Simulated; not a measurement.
# Pulling apart: apex to apex contact, between Ir (111) faces with pyramids, part 3 of 6

Aim: conductance and force as the electrodes are drawn apart.

DFT PBE, plane waves, PAW; relaxation of a junction, electrodes held but for their tips (the session's first sound run).

So far, conductance of the junction (G₀): step 3 (transmission, displacement -1 Å) 2.07.

## (5) Transmission between the leads, displacement -0.7 Å

This step: DFT PBE, plane waves, PAW; transmission of a junction between electrodes.

The transmission is computed for this geometry in the same way.

input.yaml reads:

```yaml
crystal:
  lattice:
    - [8.2095097296, 0.0, 0.0]
    - [4.1047548648, 7.1096439784, 0.0]
    - [0.0, 0.0, 21.5591544189]
  atoms:
    - { symbol: Ir, position: [0.722222222, 0.722222222, 2.0e-10] }
    - { symbol: Ir, position: [0.722222222, 0.055555556, 2.0e-10] }
    - { symbol: Ir, position: [0.722222222, 0.388888889, 2.0e-10] }
    - { symbol: Ir, position: [0.055555556, 0.722222222, 2.0e-10] }
    - { symbol: Ir, position: [0.0555555557, 0.0555555557, 2.0e-10] }
    - { symbol: Ir, position: [0.0555555557, 0.3888888887, 2.0e-10] }
    - { symbol: Ir, position: [0.388888889, 0.722222222, 2.0e-10] }
    - { symbol: Ir, position: [0.3888888887, 0.0555555557, 2.0e-10] }
    - { symbol: Ir, position: [0.388888889, 0.388888889, 2.0e-10] }
    - { symbol: Ir, position: [0.8333333333, 0.8333333333, 0.1036379022] }
    - { symbol: Ir, position: [0.833333333, 0.166666667, 0.1036379022] }
    - { symbol: Ir, position: [0.833333333, 0.5, 0.1036379022] }
    - { symbol: Ir, position: [0.166666667, 0.833333333, 0.1036379022] }
    - { symbol: Ir, position: [0.1666666667, 0.1666666667, 0.1036379022] }
    - { symbol: Ir, position: [0.166666667, 0.5, 0.1036379022] }
    - { symbol: Ir, position: [0.5, 0.833333333, 0.1036379022] }
    - { symbol: Ir, position: [0.5, 0.166666667, 0.1036379022] }
    - { symbol: Ir, position: [0.5, 0.5, 0.1036379022] }
    - { symbol: Ir, position: [0.9444444443, 0.9444444443, 0.2072758047] }
    - { symbol: Ir, position: [0.944444444, 0.277777778, 0.2072758047] }
    - { symbol: Ir, position: [0.9444444443, 0.6111111113, 0.2072758047] }
    - { symbol: Ir, position: [0.277777778, 0.944444444, 0.2072758047] }
    - { symbol: Ir, position: [0.277777778, 0.277777778, 0.2072758047] }
    - { symbol: Ir, position: [0.277777778, 0.611111111, 0.2072758047] }
    - { symbol: Ir, position: [0.6111111113, 0.9444444443, 0.2072758047] }
    - { symbol: Ir, position: [0.611111111, 0.277777778, 0.2072758047] }
    - { symbol: Ir, position: [0.611111111, 0.611111111, 0.2072758047] }
    - { symbol: Ir, position: [0.39381984, 0.39381984, 0.3025247359] }
    - { symbol: Ir, position: [0.7123603201, 0.39381984, 0.3025247359] }
    - { symbol: Ir, position: [0.39381984, 0.7123603201, 0.3025247359] }
    - { symbol: Ir, position: [0.5, 0.5, 0.3950411203] }
    - { symbol: Ir, position: [0.5, 0.5, 0.5013209771] }
    - { symbol: Ir, position: [0.60618016, 0.60618016, 0.5938373615] }
    - { symbol: Ir, position: [0.2876396799, 0.60618016, 0.5938373615] }
    - { symbol: Ir, position: [0.60618016, 0.2876396799, 0.5938373615] }
    - { symbol: Ir, position: [0.388888889, 0.388888889, 0.6890862927] }
    - { symbol: Ir, position: [0.388888889, 0.722222222, 0.6890862927] }
    - { symbol: Ir, position: [0.3888888887, 0.0555555557, 0.6890862927] }
    - { symbol: Ir, position: [0.722222222, 0.388888889, 0.6890862927] }
    - { symbol: Ir, position: [0.722222222, 0.722222222, 0.6890862927] }
    - { symbol: Ir, position: [0.722222222, 0.055555556, 0.6890862927] }
    - { symbol: Ir, position: [0.0555555557, 0.3888888887, 0.6890862927] }
    - { symbol: Ir, position: [0.055555556, 0.722222222, 0.6890862927] }
    - { symbol: Ir, position: [0.0555555557, 0.0555555557, 0.6890862927] }
    - { symbol: Ir, position: [0.5, 0.5, 0.7927241952] }
    - { symbol: Ir, position: [0.5, 0.833333333, 0.7927241952] }
    - { symbol: Ir, position: [0.5, 0.166666667, 0.7927241952] }
    - { symbol: Ir, position: [0.833333333, 0.5, 0.7927241952] }
    - { symbol: Ir, position: [0.8333333333, 0.8333333333, 0.7927241952] }
    - { symbol: Ir, position: [0.833333333, 0.166666667, 0.7927241952] }
    - { symbol: Ir, position: [0.166666667, 0.5, 0.7927241952] }
    - { symbol: Ir, position: [0.166666667, 0.833333333, 0.7927241952] }
    - { symbol: Ir, position: [0.1666666667, 0.1666666667, 0.7927241952] }
    - { symbol: Ir, position: [0.611111111, 0.611111111, 0.8963620972] }
    - { symbol: Ir, position: [0.6111111113, 0.9444444443, 0.8963620972] }
    - { symbol: Ir, position: [0.611111111, 0.277777778, 0.8963620972] }
    - { symbol: Ir, position: [0.9444444443, 0.6111111113, 0.8963620972] }
    - { symbol: Ir, position: [0.9444444443, 0.9444444443, 0.8963620972] }
    - { symbol: Ir, position: [0.944444444, 0.277777778, 0.8963620972] }
    - { symbol: Ir, position: [0.277777778, 0.611111111, 0.8963620972] }
    - { symbol: Ir, position: [0.277777778, 0.944444444, 0.8963620972] }
    - { symbol: Ir, position: [0.277777778, 0.277777778, 0.8963620972] }
kpoints:
  mp_grid: { grid: [4, 4, 1] }
scf:
  occupations: { method: fermi_dirac, width: 0.1 }
hamiltonian:
  xc: pbe
output:
  transmission:
    leads: [[53, 0]]
    e_range: [-0.28, 0.28]
    de: 0.035
    kmesh: [4, 4]
  write_potential: true
  write_density: true
  volumetric_format: npy
```

Started as:

```console
$ dft run input.yaml --threads 8 --pin off --max-ram 20480MiB --backend cpu --events-out ev --progress --plain --runs-dir out
```

Numbers of over 12 decimals in the logs are rounded to 6 here.

The program printed:

```text
[...]
Crystal: 62 atoms, lattice volume = 1258.337 Å³
Basis set: ecut = 420 eV, 24643 PW (Γ)
Bands: 633, of which v1, the nominal top of the filled ones, is band 527 counted from 1 (526 counted from 0)
Symmetry: 12 space group operations
[...]
k-points: 4 of 16
[...]
SCF iter   1: F=—  HF=-739964.861454 eV  |F-HF|=—  |Δ(HF+E_count)|=         —  Δρ=1.56e-2  dr2=6.21e1  ethr=1.77e-3  ⟨swp⟩=7.2  Hψ=9514  notcnv=0  defer=87
[...]
SCF iter  11: F=-739964.207957 eV  HF=-739964.207957 eV  |F-HF|=7.45e-9  |Δ(HF+E_count)|=   1.80e-8  Δρ=8.35e-7  dr2=1.77e-8  ethr=9.49e-12  ⟨swp⟩=12.0  Hψ=7322  notcnv=0
SCF 1 converged in 11 iterations: F = -739964.207957 eV  dr2 = 1.77e-8
[...]
transmission: 18 of 164 steps passed
transmission: 39 of 164 steps passed
[...]
transmission: 164 of 164 steps passed
[...]
SCF converged after 11 iterations
Free energy (F): -739964.207957 eV
[...]
Internal energy: -739961.967083 eV  (E = F + TS)
E sigma→0 (E₀):  -739963.087520 eV
Entropy (-TS):   -2.240875 eV (-36.143 meV/atom)
Fermi energy:    16.309243 eV
[...]
--- Band table (eV) ---
  k-point 0: bands = [... 523 lower, 16.1125, 16.1132, 16.1565, 16.1621, 16.1621, 16.1681, 16.1916, 16.2189, ... 102 higher]
  k-point 1: bands = [... 523 lower, 16.1701, 16.2203, 16.2496, 16.3031, 16.3105, 16.3557, 16.3686, 16.3977, ... 102 higher]
  k-point 2: bands = [... 523 lower, 16.1932, 16.2152, 16.2291, 16.2424, 16.2874, 16.2989, 16.3760, 16.3861, ... 102 higher]
  k-point 3: bands = [... 523 lower, 16.2942, 16.3506, 16.3947, 16.4169, 16.4540, 16.4657, 16.4829, 16.5700, ... 102 higher]
--- Transmission ---
  basis      : 511 plane waves across, 41 finite elements along
  points     : 4, standing for a mesh of 4 x 4
[...]
filled         : 33.3 meV under the level at which it is neutral
    channels       : 1.325000e1 a spin
[...]
junction   : crystal 0 to crystal 0, -0.42 to 18.91 Å
    transmission   : 1.755840e0 a spin
[...]
resistance     : 3.7143e-3 Ω µm² beyond half of each lead's own
```

Elapsed: 30 min, on 8 threads of Arm Neoverse N1, shared host; peak memory 12 GiB; 3.3 h of CPU time.

Numbers from this step:

```yaml
energy_at_zero_smearing: -739963.0875 eV
transmission_at_the_energy_nearest_the_fermi_level_one_spin: 1.756
step_of_the_lead_s_hamiltonian: 46.3 meV
conductance_of_the_junction: 1.756 G₀
```

Table of transmission, one spin by energy, zero at the Fermi level:

```tsv
energy (eV)	transmission, one spin
-0.280	1.56
-0.245	1.38
-0.210	1.32
-0.175	1.31
-0.140	1.34
-0.105	1.38
-0.070	1.43
-0.035	1.49
0.000	1.76
0.035	1.99
0.070	2.19
0.105	2.15
0.140	2.07
0.175	1.97
0.210	2.03
0.245	1.98
0.280	1.80
```

The conductance is 1.76 G₀. The conductance is 0.85 times that of the last run that gave one. The lead's Hamiltonian steps by 46.3 meV, which the program calls too much for a lead. The largest term of the program's error estimate is 46 %, from the steps of its leads' Hamiltonians or their offsets.

## (6) Relaxation of the scattering region, displacement -0.4 Å

This step: DFT PBE, plane waves, PAW; relaxation of a junction, electrodes held but for their tips.

The electrodes are moved to a displacement of -0.4 Å, starting from the last relaxed geometry, with the added length put in thirds behind each tip atom and into one gap between the tips; the free atoms then relax.

The cell differs from the one that the last finished run ended in (c 21.559 → 21.859 Å).

input.yaml reads:

```yaml
crystal:
  lattice:
    - [8.2095097296, 0.0, 0.0]
    - [4.1047548648, 7.1096439784, 0.0]
    - [0.0, 0.0, 21.8591544189]
  atoms:
    - { symbol: Ir, position: [0.722222222, 0.722222222, 0.0] }
    - { symbol: Ir, position: [0.722222222, 0.055555556, 0.0] }
    - { symbol: Ir, position: [0.722222222, 0.388888889, 0.0] }
    - { symbol: Ir, position: [0.055555556, 0.722222222, 0.0] }
    - { symbol: Ir, position: [0.055555556, 0.055555556, 0.0] }
    - { symbol: Ir, position: [0.055555556, 0.388888889, 0.0] }
    - { symbol: Ir, position: [0.388888889, 0.722222222, 0.0] }
    - { symbol: Ir, position: [0.388888889, 0.055555556, 0.0] }
    - { symbol: Ir, position: [0.388888889, 0.388888889, 0.0] }
    - { symbol: Ir, position: [0.833333333, 0.833333333, 0.102215552] }
    - { symbol: Ir, position: [0.833333333, 0.166666667, 0.102215552] }
    - { symbol: Ir, position: [0.833333333, 0.5, 0.102215552] }
    - { symbol: Ir, position: [0.166666667, 0.833333333, 0.102215552] }
    - { symbol: Ir, position: [0.166666667, 0.166666667, 0.102215552] }
    - { symbol: Ir, position: [0.166666667, 0.5, 0.102215552] }
    - { symbol: Ir, position: [0.5, 0.833333333, 0.102215552] }
    - { symbol: Ir, position: [0.5, 0.166666667, 0.102215552] }
    - { symbol: Ir, position: [0.5, 0.5, 0.102215552] }
    - { symbol: Ir, position: [0.944444444, 0.944444444, 0.204431104] }
    - { symbol: Ir, position: [0.944444444, 0.277777778, 0.204431104] }
    - { symbol: Ir, position: [0.944444444, 0.611111111, 0.204431104] }
    - { symbol: Ir, position: [0.277777778, 0.944444444, 0.204431104] }
    - { symbol: Ir, position: [0.277777778, 0.277777778, 0.204431104] }
    - { symbol: Ir, position: [0.277777778, 0.611111111, 0.204431104] }
    - { symbol: Ir, position: [0.611111111, 0.944444444, 0.204431104] }
    - { symbol: Ir, position: [0.611111111, 0.277777778, 0.204431104] }
    - { symbol: Ir, position: [0.611111111, 0.611111111, 0.204431104] }
    - { symbol: Ir, position: [0.39381984, 0.39381984, 0.298372818] }
    - { symbol: Ir, position: [0.71236032, 0.39381984, 0.298372818] }
    - { symbol: Ir, position: [0.39381984, 0.71236032, 0.298372818] }
    - { symbol: Ir, position: [0.5, 0.5, 0.394194229] }
    - { symbol: Ir, position: [0.5, 0.5, 0.503590219] }
    - { symbol: Ir, position: [0.60618016, 0.60618016, 0.59941163] }
    - { symbol: Ir, position: [0.28763968, 0.60618016, 0.59941163] }
    - { symbol: Ir, position: [0.60618016, 0.28763968, 0.59941163] }
    - { symbol: Ir, position: [0.388888889, 0.388888889, 0.693353343] }
    - { symbol: Ir, position: [0.388888889, 0.722222222, 0.693353343] }
    - { symbol: Ir, position: [0.388888889, 0.055555556, 0.693353343] }
    - { symbol: Ir, position: [0.722222222, 0.388888889, 0.693353343] }
    - { symbol: Ir, position: [0.722222222, 0.722222222, 0.693353343] }
    - { symbol: Ir, position: [0.722222222, 0.055555556, 0.693353343] }
    - { symbol: Ir, position: [0.055555556, 0.388888889, 0.693353343] }
    - { symbol: Ir, position: [0.055555556, 0.722222222, 0.693353343] }
    - { symbol: Ir, position: [0.055555556, 0.055555556, 0.693353343] }
    - { symbol: Ir, position: [0.5, 0.5, 0.795568895] }
    - { symbol: Ir, position: [0.5, 0.833333333, 0.795568895] }
    - { symbol: Ir, position: [0.5, 0.166666667, 0.795568895] }
    - { symbol: Ir, position: [0.833333333, 0.5, 0.795568895] }
    - { symbol: Ir, position: [0.833333333, 0.833333333, 0.795568895] }
    - { symbol: Ir, position: [0.833333333, 0.166666667, 0.795568895] }
    - { symbol: Ir, position: [0.166666667, 0.5, 0.795568895] }
    - { symbol: Ir, position: [0.166666667, 0.833333333, 0.795568895] }
    - { symbol: Ir, position: [0.166666667, 0.166666667, 0.795568895] }
    - { symbol: Ir, position: [0.611111111, 0.611111111, 0.897784447] }
    - { symbol: Ir, position: [0.611111111, 0.944444444, 0.897784447] }
    - { symbol: Ir, position: [0.611111111, 0.277777778, 0.897784447] }
    - { symbol: Ir, position: [0.944444444, 0.611111111, 0.897784447] }
    - { symbol: Ir, position: [0.944444444, 0.944444444, 0.897784447] }
    - { symbol: Ir, position: [0.944444444, 0.277777778, 0.897784447] }
    - { symbol: Ir, position: [0.277777778, 0.611111111, 0.897784447] }
    - { symbol: Ir, position: [0.277777778, 0.944444444, 0.897784447] }
    - { symbol: Ir, position: [0.277777778, 0.277777778, 0.897784447] }
kpoints:
  mp_grid: { grid: [2, 2, 1] }
scf:
  occupations: { method: fermi_dirac, width: 0.1 }
hamiltonian:
  xc: pbe
relax:
  constraints:
    - { sites: [0, 1, 2, 3, 4, 5, 6, 7, 8, 9, 10, 11, 12, 13, 14, 15, 16, 17, 18, 19, 20, 21, 22, 23, 24, 25, 26, 35, 36, 37, 38, 39, 40, 41, 42, 43, 44, 45, 46, 47, 48, 49, 50, 51, 52, 53, 54, 55, 56, 57, 58, 59, 60, 61] }
  f_tol: 0.06
  max_steps: 35
basis:
  ecutwfc: "350 eV"
```

The program printed:

```text
[...]
Crystal: 62 atoms, lattice volume = 1275.847 Å³
Basis set: ecut = 350 eV, 18979 PW (Γ), exchange–correlation on 108×108×270 points (8 copies of the dense FFT grid, shifted against one another)
Bands: 633, of which v1, the nominal top of the filled ones, is band 527 counted from 1 (526 counted from 0)
Symmetry: 12 space group operations
[...]
k-points: 2 of 4
[...]
- { symbol: Ir, position: [0.055556, 0.388889, 6.451611008421785e-11] }
    - { symbol: Ir, position: [0.388888889, 0.722222222, 6.451611008421785e-11] }
    - { symbol: Ir, position: [0.388889, 0.055556, 6.451611008421785e-11] }
[...]
- { symbol: Ir, position: [0.944444, 0.277777778, 0.897784] }
    - { symbol: Ir, position: [0.277777778, 0.611111, 0.897784] }
    - { symbol: Ir, position: [0.277777778, 0.944444444, 0.897784] }
    - { symbol: Ir, position: [0.277778, 0.277777778, 0.897784] }
[key lines of the parts left out:]
SCF converged after 7 iterations
Free energy (F): -739962.059365 eV
Fermi energy:    15.939817 eV
```

Run time: 84 s. Hardware: 8 threads; peak memory 4.7 GiB; 11 min of CPU time.

Step by step:

```tsv
step	energy less that of the first step (eV)	largest force component (eV/Å)
1	0.0000	0.5304
2	-0.0809	0.1691
3	-0.0877	0.0139
```

The run keeps the 12 symmetry operations that it works with, so distortions that break them were not tested.

The atoms that moved most (Å):

```tsv
atom	dx	dy	dz	length
Ir35	0.000	0.023	-0.036	0.042
Ir33	-0.020	-0.011	-0.036	0.042
Ir34	0.020	-0.011	-0.036	0.042
Ir30	0.000	-0.023	0.036	0.042
Ir29	-0.020	0.011	0.036	0.042
Ir28	0.020	0.011	0.036	0.042
```

The largest force component on a free atom ends at 0.014 eV/Å, under the limit of 0.06. 

## (7) Transmission, displacement -0.4 Å

This step: DFT PBE, plane waves, PAW; transmission of a junction between electrodes.

The transmission is computed for this geometry in the same way.

input.yaml reads:

```yaml
crystal:
  lattice:
    - [8.2095097296, 0.0, 0.0]
    - [4.1047548648, 7.1096439784, 0.0]
    - [0.0, 0.0, 21.8591544189]
  atoms:
    - { symbol: Ir, position: [0.722222222, 0.722222222, 1.0e-10] }
    - { symbol: Ir, position: [0.722222222, 0.055555556, 1.0e-10] }
    - { symbol: Ir, position: [0.722222222, 0.388888889, 1.0e-10] }
    - { symbol: Ir, position: [0.055555556, 0.722222222, 1.0e-10] }
    - { symbol: Ir, position: [0.0555555557, 0.0555555557, 1.0e-10] }
    - { symbol: Ir, position: [0.0555555557, 0.3888888887, 1.0e-10] }
    - { symbol: Ir, position: [0.388888889, 0.722222222, 1.0e-10] }
    - { symbol: Ir, position: [0.3888888887, 0.0555555557, 1.0e-10] }
    - { symbol: Ir, position: [0.388888889, 0.388888889, 1.0e-10] }
    - { symbol: Ir, position: [0.8333333333, 0.8333333333, 0.1022155521] }
    - { symbol: Ir, position: [0.833333333, 0.166666667, 0.1022155521] }
    - { symbol: Ir, position: [0.833333333, 0.5, 0.1022155521] }
    - { symbol: Ir, position: [0.166666667, 0.833333333, 0.1022155521] }
    - { symbol: Ir, position: [0.1666666667, 0.1666666667, 0.1022155521] }
    - { symbol: Ir, position: [0.166666667, 0.5, 0.1022155521] }
    - { symbol: Ir, position: [0.5, 0.833333333, 0.1022155521] }
    - { symbol: Ir, position: [0.5, 0.166666667, 0.1022155521] }
    - { symbol: Ir, position: [0.5, 0.5, 0.1022155521] }
    - { symbol: Ir, position: [0.9444444443, 0.9444444443, 0.2044311041] }
    - { symbol: Ir, position: [0.944444444, 0.277777778, 0.2044311041] }
    - { symbol: Ir, position: [0.9444444443, 0.6111111113, 0.2044311041] }
    - { symbol: Ir, position: [0.277777778, 0.944444444, 0.2044311041] }
    - { symbol: Ir, position: [0.277777778, 0.277777778, 0.2044311041] }
    - { symbol: Ir, position: [0.277777778, 0.611111111, 0.2044311041] }
    - { symbol: Ir, position: [0.6111111113, 0.9444444443, 0.2044311041] }
    - { symbol: Ir, position: [0.611111111, 0.277777778, 0.2044311041] }
    - { symbol: Ir, position: [0.611111111, 0.611111111, 0.2044311041] }
    - { symbol: Ir, position: [0.3954361131, 0.3954361131, 0.3000055538] }
    - { symbol: Ir, position: [0.7091277738, 0.3954361131, 0.3000055538] }
    - { symbol: Ir, position: [0.3954361131, 0.7091277738, 0.3000055538] }
    - { symbol: Ir, position: [0.5, 0.5, 0.3943127962] }
    - { symbol: Ir, position: [0.5, 0.5, 0.5034716509] }
    - { symbol: Ir, position: [0.6045638869, 0.6045638869, 0.5977788933] }
    - { symbol: Ir, position: [0.2908722262, 0.6045638869, 0.5977788933] }
    - { symbol: Ir, position: [0.6045638869, 0.2908722262, 0.5977788933] }
    - { symbol: Ir, position: [0.388888889, 0.388888889, 0.6933533431] }
    - { symbol: Ir, position: [0.388888889, 0.722222222, 0.6933533431] }
    - { symbol: Ir, position: [0.3888888887, 0.0555555557, 0.6933533431] }
    - { symbol: Ir, position: [0.722222222, 0.388888889, 0.6933533431] }
    - { symbol: Ir, position: [0.722222222, 0.722222222, 0.6933533431] }
    - { symbol: Ir, position: [0.722222222, 0.055555556, 0.6933533431] }
    - { symbol: Ir, position: [0.0555555557, 0.3888888887, 0.6933533431] }
    - { symbol: Ir, position: [0.055555556, 0.722222222, 0.6933533431] }
    - { symbol: Ir, position: [0.0555555557, 0.0555555557, 0.6933533431] }
    - { symbol: Ir, position: [0.5, 0.5, 0.7955688951] }
    - { symbol: Ir, position: [0.5, 0.833333333, 0.7955688951] }
    - { symbol: Ir, position: [0.5, 0.166666667, 0.7955688951] }
    - { symbol: Ir, position: [0.833333333, 0.5, 0.7955688951] }
    - { symbol: Ir, position: [0.8333333333, 0.8333333333, 0.7955688951] }
    - { symbol: Ir, position: [0.833333333, 0.166666667, 0.7955688951] }
    - { symbol: Ir, position: [0.166666667, 0.5, 0.7955688951] }
    - { symbol: Ir, position: [0.166666667, 0.833333333, 0.7955688951] }
    - { symbol: Ir, position: [0.1666666667, 0.1666666667, 0.7955688951] }
    - { symbol: Ir, position: [0.611111111, 0.611111111, 0.8977844471] }
    - { symbol: Ir, position: [0.6111111113, 0.9444444443, 0.8977844471] }
    - { symbol: Ir, position: [0.611111111, 0.277777778, 0.8977844471] }
    - { symbol: Ir, position: [0.9444444443, 0.6111111113, 0.8977844471] }
    - { symbol: Ir, position: [0.9444444443, 0.9444444443, 0.8977844471] }
    - { symbol: Ir, position: [0.944444444, 0.277777778, 0.8977844471] }
    - { symbol: Ir, position: [0.277777778, 0.611111111, 0.8977844471] }
    - { symbol: Ir, position: [0.277777778, 0.944444444, 0.8977844471] }
    - { symbol: Ir, position: [0.277777778, 0.277777778, 0.8977844471] }
kpoints:
  mp_grid: { grid: [4, 4, 1] }
scf:
  occupations: { method: fermi_dirac, width: 0.1 }
hamiltonian:
  xc: pbe
output:
  transmission:
    leads: [[53, 0]]
    e_range: [-0.28, 0.28]
    de: 0.035
    kmesh: [4, 4]
  write_potential: true
  write_density: true
  volumetric_format: npy
```

The program printed:

```text
[...]
Crystal: 62 atoms, lattice volume = 1275.847 Å³
Basis set: ecut = 420 eV, 24955 PW (Γ)
Bands: 633, of which v1, the nominal top of the filled ones, is band 527 counted from 1 (526 counted from 0)
Symmetry: 12 space group operations
[...]
k-points: 4 of 16
[...]
--- Transmission ---
  basis      : 511 plane waves across, 38 finite elements along
  points     : 4, standing for a mesh of 4 x 4
[...]
filled         : 32.8 meV under the level at which it is neutral
    channels       : 1.325000e1 a spin
[...]
junction   : crystal 0 to crystal 0, -0.42 to 19.21 Å
    transmission   : 1.341983e0 a spin
[...]
resistance     : 4.6501e-3 Ω µm² beyond half of each lead's own
[key lines of the parts left out:]
SCF converged after 11 iterations
Free energy (F): -739964.340399 eV
Fermi energy:    16.008131 eV
```

Wall time 26 min (8 threads); peak memory 12 GiB.

Table of transmission, one spin by energy, zero at the Fermi level:

```tsv
energy (eV)	transmission, one spin
-0.280	1.27
-0.245	1.14
-0.210	1.10
-0.175	1.09
-0.140	1.13
-0.105	1.15
-0.070	1.14
-0.035	1.19
0.000	1.34
0.035	1.65
0.070	2.10
0.105	2.24
0.140	1.99
0.175	1.89
0.210	2.00
0.245	1.90
0.280	1.81
```

The conductance is 1.44 G₀. The conductance is 0.82 times that of the last run that gave one. The lead's Hamiltonian steps by 36.3 meV, which the program calls too much for a lead. The largest term of the program's error estimate is 39 %, from the steps of its leads' Hamiltonians or their offsets.

(Part 3 of 6 ends here.)

[Logs are printed without paths, hosts, clocks, repeated set-up lines and the standing remarks that a program may print on its own settings, such as how far it seeks lower states.]

[Hosts, paths, dates, database ids (printed as entryN), source tags and the programs' standing remarks are cut or masked in the printed files.]
